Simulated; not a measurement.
# Calculated records

```xyz
3
Lattice="4.468 0.000 0.000 -2.234 3.869 0.000 0.000 0.000 35.560" Properties=species:S:1:pos:R:3 subject="The 1T-SnI2 monolayer under a gate" method="plane-wave DFT, PBE-D3(BJ), built-in PAW (and 1 further level or step)" program="unnamed code" settings_of_one_run="cutoff 420 eV, 36×36×1 k-mesh, Fermi-Dirac occupations, smearing width 0.02585 eV, 1 layers, stack 1T-SnI2 monolayer, gates one, above, added electrons 0, PAW set soft 2, distance from the layer to a gate 4 Å" cost="11 runs, 20 min in all on 4 threads of Arm Neoverse V1, shared host (the runs of this entry)" notes="Spin-orbit coupling is left out, which matters for the bands of elements this heavy." gap_with_uncharged_gates="2.08 eV" gate_voltage_at_6x1e13_holes_per_cm2="-4.41 V" fermi_level_shift_at_6x1e13_holes_per_cm2="-1.10 eV" gate_voltage_at_11x1e13_electrons_per_cm2="+7.42 V" fermi_level_shift_at_11x1e13_electrons_per_cm2="+1.55 eV" total_capacitance_near_9x1e13_electrons_per_cm2="2.94 µF/cm²" mean_quantum_capacitance_near_9x1e13_electrons_per_cm2="70 µF/cm²"
I     2.234    1.290   15.900
Sn    0.000    0.000   17.780
I     0.000    2.580   19.660
```

[Logs are printed without paths, hosts, clocks, repeated set-up lines and the standing remarks that a program may print on its own settings, such as how far it seeks lower states.]

[Hosts, paths, dates, database ids (printed as entryN), source tags and the programs' standing remarks are cut or masked in the printed files.]

[Maps of the electrostatic potential energy from the program leave out the sawtooth potential of an applied field or a dipole correction, so their vacuum need not be flat; planar profiles and work functions include it.]
